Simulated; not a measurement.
# GaN (honeycomb monolayer): band gap by G0W0 on PBE

How far does one-shot GW move the PBE gap of GaN (honeycomb monolayer)?

Main program and level: unnamed code; PBE, then G0W0 on it, plane waves, PAW.

## (1) Starting point

The cell holds 2 atoms: 1 Ga and 1 N. Cell: a = 3.207 Å, b = 3.207 Å, c = 23.200 Å, α = 90.0°, β = 90.0°, γ = 120.0°. Vacuum lies along c.

The structure was relaxed with PBE-D3(BJ). The runs that relaxed it are not among those shown. The Coulomb interaction is cut off across the vacuum.

## (2) Bands along the symmetry lines

Levels along a band path, at the cheap level, show where the edges lie and whether the meshes to come will hold them.

This step: DFT, PBE, plane waves, PAW; PAW set soft_1.

Contents of input.yaml:

```yaml
crystal:
  lattice:
    - [3.2065922944, 0.0, 0.0]
    - [-1.6032961472, 2.7769903865, 0.0]
    - [0.0, 0.0, 23.2]
  atoms:
    - { symbol: Ga, position: [0.3333333333, 0.6666666667, 0.5] }
    - { symbol: "N", position: [0.6666666667, 0.3333333333, 0.5] }
  periodic: [true, true, false]
kpoints:
  mp_grid: { grid: [9, 9, 1] }
  band_path:
    path:
      - [0, 0, 0]
      - [0.5, 0, 0]
      - [0.3333333333333, 0.3333333333333, 0]
      - [0, 0, 0]
    npoints: 10
hamiltonian:
  xc: pbe
  pseudopotentials: { kind: paw, paw: { folder: soft_1 } }
scf:
  occupations: { method: fermi_dirac, width: 0.02 }
  n_extra_bands: 4
output:
  eigenvalues: true
  write_density: true
  write_potential: true
  elf: true
  volumetric_format: npy
```

Launch:

```console
> dft run input.yaml --threads 4 --pin off --max-ram 17510MiB --backend cpu --events-out ev --progress --plain --runs-dir out
```

Numbers of over 12 decimals in the logs are rounded to 6 here.

The program printed:

```text
scf.n_extra_bands = 4 over 9 filled bands (N_el = 18.0): the run solves 13 bands
Engine: dft, aarch64-unknown-linux-gnu
Pseudopotentials: kind: paw
Pseudopotential: Ga, paw, valence charge 13, recommended cutoff 420 eV (normal), soft_1/Ga.paw
Pseudopotential: N, paw, valence charge 5, recommended cutoff 420 eV (normal), soft_1/N.paw
Functional definition: PBE
  parameter kappa = 0.804
  parameter beta = 0.066725
  exchange = pbe_x(kappa = kappa, mu = beta*pi^2/3)
  correlation = pbe_c(beta = beta)
Crystal: 2 atoms, lattice volume = 206.588 Å³
Basis set: ecut = 420 eV, 4085 PW (Γ)
Bands: 13, of which v1, the nominal top of the filled ones, is band 9 counted from 1 (8 counted from 0)
Symmetry: 12 space group operations
Space group: P-6m2 (ITA 187), of the structure as read, at distance tolerance 5.9e-5 Å
k-points: 12 of 81 (time reversal used)
Non-local potential: Ga, projectors of the file, l = 0: 2, l = 1: 2, l = 2: 3, l = 3: 1
Non-local potential: N, projectors of the file, l = 0: 2, l = 1: 2, l = 2: 1
PAW form: soft (Blöchl's): semilocal exchange-correlation on the pseudo side does not see the compensation charge
PAW one-centre angular grid: Ga, 590 points (default); XC on 64 Gauss nodes
PAW one-centre angular grid: N, 110 points (default); XC on 64 Gauss nodes
Initial density: superposition of atomic densities (neutral atoms: chi_scale 0, normalization atom)
Initial wavefunctions: pseudopotential atomic-orbital guess
Functional: x = pbe(κ = 0.804, μ = 0.219515), c = pbe(β = 0.066725)
SCF iter   1: F=—  HF=-4170.036303 eV  |F-HF|=—  |Δ(HF+E_count)|=         —  Δρ=6.18e-2  dr2=1.02e1  ethr=3.10e-3  ⟨swp⟩=8.2  Hψ=1278  notcnv=0
preconditioner: auto → none  [insulator: Δε(μ)=4.347 eV  Ē_g=16.962 eV  σ=0.020 eV  W_gap=1.00  n_scr=12 (ndim 8)  ℏωp=11.0 eV  f_vac=0.785  D(μ)=0.00/eV (n_scr^D=0)  ε∞_Penn≈1.4]
SCF iter   2: F=—  HF=-4168.235760 eV  |F-HF|=—  |Δ(HF+E_count)|=    1.80e0  Δρ=4.73e-2  dr2=4.02e0  ethr=3.10e-3  ⟨swp⟩=4.2  Hψ=526  notcnv=0
SCF iter   3: F=—  HF=-4167.226134 eV  |F-HF|=—  |Δ(HF+E_count)|=    1.01e0  Δρ=9.69e-3  dr2=1.15e-1  ethr=3.10e-3  ⟨swp⟩=3.0  Hψ=454  notcnv=0
SCF iter   4: F=—  HF=-4167.228039 eV  |F-HF|=—  |Δ(HF+E_count)|=   1.90e-3  Δρ=3.92e-3  dr2=2.84e-2  ethr=6.42e-4  ⟨swp⟩=4.3  Hψ=416  notcnv=0
SCF iter   5: F=—  HF=-4167.213116 eV  |F-HF|=—  |Δ(HF+E_count)|=   1.49e-2  Δρ=1.33e-3  dr2=5.20e-3  ethr=1.58e-4  ⟨swp⟩=3.1  Hψ=366  notcnv=0
SCF iter   6: F=—  HF=-4167.211722 eV  |F-HF|=—  |Δ(HF+E_count)|=   1.39e-3  Δρ=6.66e-4  dr2=1.08e-3  ethr=2.89e-5  ⟨swp⟩=3.2  Hψ=275  notcnv=0
SCF iter   7: F=—  HF=-4167.211432 eV  |F-HF|=—  |Δ(HF+E_count)|=   2.90e-4  Δρ=1.37e-4  dr2=3.89e-5  ethr=5.99e-6  ⟨swp⟩=3.5  Hψ=349  notcnv=0
SCF iter   8: F=—  HF=-4167.211408 eV  |F-HF|=—  |Δ(HF+E_count)|=   2.37e-5  Δρ=1.73e-5  dr2=3.76e-7  ethr=2.16e-7  ⟨swp⟩=3.4  Hψ=309  notcnv=0
SCF iter   9: F=-4167.211408 eV  HF=-4167.211408 eV  |F-HF|=3.83e-8  |Δ(HF+E_count)|=   1.65e-7  Δρ=4.77e-6  dr2=4.25e-8  ethr=5.56e-10  ⟨swp⟩=6.2  Hψ=875  notcnv=0
SCF 1 converged in 9 iterations: F = -4167.211408 eV  dr2 = 4.25e-8
  greatest PAW one-centre occupation: 0.996 electrons in one spin orbital (limit 2), on the Ga atom at site 0 (counted from 0), in its partial waves of l = 2
NSCF: frozen V_eff on 31 k-points
WARN: The output density's exchange-correlation potential varies sharply where the density is thin. Do not read a vacuum level from v_tot or v_xc, or from such a field of the output density. On a cell that repeats whose density bears no net charge and no dipole along the vacuum's axis use v_es (v_loc + v_h of the components); under efield.dipole_correction with no amplitude use v_es + v_field, which holds any externa [...]
SCF converged after 9 iterations
Free energy (F): -4167.211408 eV
Harris-Foulkes:  -4167.211408 eV  (|F-HF|=3.83e-8)
Internal energy: -4167.211408 eV  (E = F + TS)
E sigma→0 (E₀):  -4167.211408 eV
Fermi energy:    -4.192021 eV
--- Per-component energies (eV) ---
  E_band       = -269.224737
  E_kinetic    = 238.440763
  E_local      = -18844.427920  (includes V_loc(G=0)·N_el)
  E_nonlocal   = -55.978653
  E_hartree    = 9477.062785
  E_xc         = -121.274068
  E_vxc        = -129.315206  (∫ρ·V_xc dr)
  E_paw        = -2122.313554  (= ΣΔE_a)
  E_vpaw       = -432.066878  (= ΣTr[D̂ρ^β])
  E_aug_tail   = 0.000673  (compensation charges beyond the density's cutoff)
  E_ewald      = 7261.278566
  E_smearing   = -0.000000  (= −TS)
  E_closure    = 0.000000  (closes the sum)
  Σ components = -4167.211408   (vs F -4167.211408, Δ=0.00e0)
--- Band table (eV; the first three rows and the last of 12) ---
  k-point 0: bands = [... 5 lower, -17.7452, -7.8756, -5.5781, -5.5781, -3.1057, -0.5216 (-0.5253°), -0.1329, 0.6282]
  k-point 1: bands = [... 5 lower, -17.6784, -7.6812, -6.5837, -5.8239, -2.3939, -0.3555 (-0.3580°), 0.1728, 0.8225]
  k-point 2: bands = [... 5 lower, -17.4604, -8.3486, -7.1358, -6.3935, -1.3502, 0.0024 (0.0020°), 0.9465, 1.3664]
  k-point 11: bands = [... 5 lower, -16.2070, -10.8450, -9.5479, -5.2922, -0.2078, 2.1295, 3.5938, 4.0741]
  ° read free of the cell's end (the report's vacuum.weakly_bound_levels)
```

Elapsed: 2.2 s, on 4 threads of Arm Neoverse V1, shared host; peak memory 0.41 GiB.

This step gave:

```
filled bands                    : 9
gap                             : 2.186 eV
valence top at                  : K
conduction bottom at            : Γ
least direct gap                : 2.472 eV
cell height                     : 23.2 Å
thickness between outer atoms   : 0 Å
ionisation potential (top face) : 5.292 eV
electron affinity (top face)    : 3.106 eV
```

The gap is indirect, with the least direct gap 0.29 eV higher.

Electronic bands along the path, in eV, zero at the top of the highest nominally filled band:

```tsv
point	band 6	band 7	band 8	band 9	band 10	band 11	band 12	band 13
Γ	-12.45	-2.58	-0.29	-0.29	2.19	4.77	5.16	5.92
halfway	-12.09	-3.51	-1.67	-1.26	4.19	5.36	6.47	6.84
M	-11.28	-6.08	-2.08	-0.34	4.78	5.27	8.27	9.25
halfway	-11.11	-5.87	-3.16	-0.19	4.93	6.45	8.54	9.24
K	-10.91	-5.55	-4.26	0.00	5.08	7.42	8.89	9.37
halfway	-11.94	-3.89	-1.92	-1.40	4.77	5.41	6.97	7.16
Γ	-12.45	-2.58	-0.29	-0.29	2.19	4.77	5.16	5.92
```

The electronic bands as a text plot (rows in eV, shown from -8.0 to 5.9 only):

```
    5.6 |+  ++++  ++++         +++                ++++   ++++   +
    5.1 |+++++++++    ++++++++++++++++++++++++++++  +++++++++++++
    4.5 |         ++++
    3.9 |       ++                                    +++
    3.3 |     ++                                         ++
    2.7 |   ++                                             ++
    2.2 |+++                                                 ++++
    1.6 |
    1.0 |
    0.4 |
   -0.2 |***              *********************              ****
   -0.7 | ********    ****                     *****     *******
   -1.3 |   **    ****                              *****  **
   -1.9 |     ******  *********                     *******
   -2.5 |*********             ***                **     ********
   -3.1 |                         **           ***    ***
   -3.6 |         **                **       **     **
   -4.2 |           **                *******
   -4.8 |             **                          **
   -5.4 |               **            ************
   -6.0 |                 ************
   -6.5 |
   -7.1 |
   -7.7 |
         Γ                   M           K                      Γ
```

Electrostatic potential energy in the ca plane at fractional y = 0.333, with atoms of N within 0.2 Å of it. With pseudopotentials it is smooth inside the atoms' cores, unlike the true potential.

Ten even steps from '0' (-16 eV) to '9' (0 eV), each cell a mean:
```
99999999999999999999852489999999999999999999
99999999999999999999600059999999999999999999
99999999999999999999400039999999999999999999
99999999999999999999600069999999999999999999
99999999999999999999853479999999999999999999
99999999999999999998642368999999999999999999
99999999999999999998521257899999999999999999
99999999999999999998743468999999999999999999
```
Columns run along c (16.0 Å, from fractional 0.16 to 0.84 of the cell; values clipped at the 3rd and 97th percentile), rows up along a (3.2 Å). Atoms in or near the plane, at fractional coordinates: N at (0.50, 0.67).

ELF in the ca plane at fractional y = 0.333, with atoms of N within 0.2 Å of it. It is the smooth field of the valence electrons, not physical close to the nuclei.

Ten even steps from '0' (0.00) to '9' (0.82), each cell a mean:
```
00000000000000000135788875310000000000000000
00000000000000001257996897531000000000000000
00000000000000001358972698531000000000000000
00000000000000001247997997521000000000000000
00000000000000000135678775310000000000000000
00000000000000000012333332100000000000000000
00000000000000000011222221100000000000000000
00000000000000000012333332100000000000000000
```
Columns run along c (16.0 Å, from fractional 0.16 to 0.84 of the cell), rows up along a (3.2 Å). Atoms in or near the plane, at fractional coordinates: N at (0.50, 0.67).

(Continued in part 2 of 2.)

[Paths, hosts, dates, memory and timing lines, banners, echoed tables and standing remarks are left out of the program output.]

[Logs are printed without paths, hosts, clocks, repeated set-up lines and the standing remarks that a program may print on its own settings, such as how far it seeks lower states.]

[Runs of the session that timed out or met a known fault of the program may be left out.]

[Cells called generated may have been cut or substituted from an entry of the Crystallography Open Database or the Materials Project.]

[Hosts, paths, dates, database ids (printed as entryN), source tags and the programs' standing remarks are cut or masked in the printed files.]
